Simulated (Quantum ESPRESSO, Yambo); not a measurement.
# TeWS (2H monolayer (Janus)): G0W0 with and without spin-orbit coupling, part 2 of 2

Is the spin-orbit change of the gap of TeWS (2H monolayer (Janus)) the same in DFT and in GW?

Quantum ESPRESSO 7.5 and Yambo 5.3.0; PBE and many-body steps on it, plane waves. Known limits of the many-body steps: not at the basis limit; no spin-orbit coupling in some runs.

So far. Step 4 (Scalar-relativistic): The gap on the mesh goes from 1.22 eV to 2.24 eV, a correction of +1.01 eV. Step 5 (Empty states on the mesh, 6×6×1 mesh, 146 bands): On this mesh the gap is 1.152 eV.

### Step 6. Conversion and set-up

This step: Yambo 5.3.0; conversion and set-up on PBE with spin-orbit coupling, plane waves, norm-conserving pseudopotentials.

The run is started by

```sh
$ (cd o/x.save; p2y > p2y.log; mv SAVE ../..); yambo > setup.log
```

What it wrote:

```text
 Yambo, version 5.3.0

 [02] CORE Variables Setup
 =========================

  [02.01] Unit cells
  ==================

  Cell kind             :  HCP
  Atoms in the cell     :  W  S  Te
  number of W  atoms    :  1
  number of S  atoms    :  1
  number of Te atoms    :  1

  List of atomic masses
  Mass of W     :  183.8400
  Mass of S     :  32.06000
  Mass of Te    :  127.6000

  List of atomic coordinates    : [cc]
  W1       : -0.31826E-09   3.6749       15.393      order 1
  S1       :   3.18255   1.83745  18.18931  order 2
[...]
BZ  Q-points                                      :   36

 K/Q-points units:
 rlu = crystal or reduced units; cc = cartesian coordinates; iku = interal k-units

 Q [1]          [rlu]:  0.000000  0.000000  0.000000
 Q [2]          [rlu]:  0.91382E-17  0.16667       0.0000
 Q [3]          [rlu]:  0.18276E-16  0.33333       0.0000
 Q [4]          [rlu]: -0.27415E-16 -0.50000       0.0000
 Q [5]          [rlu]:  0.166667  0.166667  0.000000
 Q [6]          [rlu]:  0.166667  0.333333  0.000000
 Q [7]          [rlu]:  0.333333  0.333333  0.000000

  [03.01] X indexes
  =================

   [03.01.01] Sigma indexes
   ========================

 [06] Game Over & Game summary
```

### Step 7. With spin-orbit coupling

This step: G0W0 on PBE with spin-orbit coupling, plane waves, norm-conserving pseudopotentials.

The input, gw3.in:

```
HF_and_locXC
gw0
dyson
ppa
em1d
rim_cut
rim_w
RandQpts= 3000000
RandGvec= 100 RL
CUTGeo= "slab z"
RandGvecW= 9 RL
EXXRLvcs= 88 Ry
VXCRLvcs= 352 Ry
Chimod= "HARTREE"
% BndsRnXp
 1 | 146 |
%
NGsBlkXp= 5.5 Ry
% LongDrXp
 1 | 1 | 0 |
%
% GbndRnge
 1 | 146 |
%
DysSolver= "n"
ExtendOut
PPAPntXp= 27.21138 eV
% QPkrange
 1 | 1 | 41 | 48 |
 7 | 7 | 41 | 48 |
%
```

The run is started by

```sh
$ OMP_NUM_THREADS=1 mpirun -n 4 yambo -F gw3.in -J gw3 -C gw3 > gw3.log
```

What it wrote:

```text
 Yambo, version 5.3.0

 [02] CORE Variables Setup
 =========================

  [... cell, symmetries and grids as in the set-up ...]

  [02.05] Energies & Occupations
  ==============================

  [X] === General ===
  [X] Electronic Temperature                        :  0.000000  0.000000 [eV K]
  [X] Bosonic    Temperature                        :  0.000000  0.000000 [eV K]
  [X] Finite Temperature mode                       : no
  [X] El. density                                   :  0.27989E+24 [cm-3]
  [X] Fermi Level                                   :  2.443785 [eV]

  [X] === Gaps and Widths ===
  [X] Conduction Band Min                           :  1.151532 [eV]
  [X] Valence Band Max                              :  0.000000 [eV]
  [X] Filled Bands                                  :   44
  [X] Empty Bands                                   :   45  146
  [X] Direct Gap                                    :  1.284076 [eV]
  [X] Direct Gap localized at k                     :   7
  [X] Indirect Gap                                  :  1.151532 [eV]
  [X] Indirect Gap between kpts                     :   1   7
  [X] Last valence band width                       :  0.944628 [eV]
  [X] 1st conduction band width                     :  1.387342 [eV]

 [03] Transferred momenta grid and indexing
 ==========================================

 IBZ Q-points                                      :   7
 BZ  Q-points                                      :   36

 K/Q-points units:
 rlu = crystal or reduced units; cc = cartesian coordinates; iku = interal k-units

 Q [1]          [rlu]:  0.000000  0.000000  0.000000
 Q [2]          [rlu]:  0.91382E-17  0.16667       0.0000
 Q [3]          [rlu]:  0.18276E-16  0.33333       0.0000
[...]
RL volume               :  0.233818 [a.u.]
  Integrated volume       :  0.233807 [a.u.]

  [09.03] RIM integrals
  =====================

  Comparison between head Wc = W - v averages: < Wc > [au] RIM-W/RIM

   < -Wc [Q = 1] > 0.433101E-1 0.725469E-4 * < -Wc [Q = 2] > 0.005647 0.005450
   < -Wc [Q = 3] > 0.100073E-2 0.981390E-3 * < -Wc [Q = 4] > 0.338459E-3 0.334916E-3
   < -Wc [Q = 5] > 0.001455 0.001420 * < -Wc [Q = 6] > 0.477962E-3 0.472567E-3
   < -Wc [Q = 7] > 0.227840E-3 0.226335E-3

  Comparison between head Wc = W - v averages: < Wc > [au] RIM-W/RIM

   < -Wc [G = 1,G`=0] > 0.433101E-1 0.725469E-4 * < -Wc [G = 2,G`=0] >-0.002595 0.000000
   < -Wc [G = 3,G`=0] >-0.002595 0.000000 * < -Wc [G = 4,G`=0] >-0.156633E-4  0.00000
   < -Wc [G = 5,G`=0] >-0.156592E-4  0.00000 * < -Wc [G = 6,G`=0] > 0.174228E-3  0.00000
   < -Wc [G = 7,G`=0] > 0.174229E-3  0.00000 * < -Wc [G = 8,G`=0] >-0.216938E-4  0.00000
   < -Wc [G = 9,G`=0] >-0.216949E-4  0.00000

 [10] G0W0 (W PPA)
 =================

 [  GW  ] Bands range     :    1  146
 [GW/PPA] G damping       :  0.100000 [eV]

 QP @ state[ 1 ] K range:  1  1
 QP @ state[ 1 ] b range:   41   48
 QP @ state[ 2 ] K range:   7   7
 QP @ state[ 2 ] b range:   41   48

  Sc/G bands                                       :    1  146
  Sc/G damping                                     :  0.100000 ev
  Sc bands terminator                              : no
  Sx RL components                                 :  14875

  QP @ state[ 1 ] K range                          :  1  1
  QP @ state[ 1 ] b range                          :   41   48
  QP @ state[ 2 ] K range                          :   7   7
  QP @ state[ 2 ] b range                          :   41   48
  GF energies kind                                 : Perdew, Burke & Ernzerhof(X)+Perdew, Burke & Ernzerhof(C)
  GF WF`s kind                                     : Perdew, Burke & Ernzerhof(X)+Perdew, Burke & Ernzerhof(C)
  Xs energies kind                                 : Perdew, Burke & Ernzerhof(X)+Perdew, Burke & Ernzerhof(C)
  Xs WF`s kind                                     : Perdew, Burke & Ernzerhof(X)+Perdew, Burke & Ernzerhof(C)

 [14] Game Over & Game summary
```

This step gave:

```
G0W0 gap on the points computed              : 2.144 eV
starting gap on the mesh                     : 1.152 eV
k of the valence top                         : 0, 0, 0
k of the conduction bottom                   : 0.3333, 0.3333, 0
least direct G0W0 gap on the computed points : 2.164 eV
Z at the valence top                         : 0.7394
Z at the conduction bottom                   : 0.7339
```

Against G0W0 in Yambo (6×6×1 mesh, 73 bands, screening to 74.8 eV, Godby-Needs plasmon pole), the gap moves by −0.095 eV.

### Step 8. Side by side

| run | mesh | bands | screening cutoff (eV) | DFT gap (eV) | gap on the mesh (eV) | direct (eV) |
| --- | --- | --- | --- | --- | --- | --- |
| scalar-relativistic | 6×6×1 | 73 | 74.8 | 1.224 | 2.238 | 2.409 |
| with spin-orbit coupling | 6×6×1 | 146 | 74.8 | 1.152 | 2.144 | 2.164 |

### Step 9. Results

```json
{
 "scalar-relativistic": "2.238 eV",
 "with spin-orbit coupling": "2.144 eV",
 "known limits": "not at the basis limit; no spin-orbit coupling in some runs"
}
```

**Reading.** With spin-orbit coupling: −0.095 eV against scalar-relativistic, −0.073 eV of it in the start. Bands and cutoff are finite, so the gap is not at the basis limit. The miss can reach some tenths of an eV and take either sign; the mesh is an error of its own. In the G0W0 runs levels were corrected at 2 k points alone, so a gap called «on the mesh» is the least over those, and an edge elsewhere would be missed.

[Paths, hosts, dates, memory and timing lines, banners, echoed tables and standing remarks are left out of the program output.]

[Logs are printed without paths, hosts, clocks, repeated set-up lines and the standing remarks that a program may print on its own settings, such as how far it seeks lower states.]

[Runs of the session that timed out or met a known fault of the program may be left out.]

[Hosts, paths, dates, database ids (printed as entryN), source tags and the programs' standing remarks are cut or masked in the printed files.]
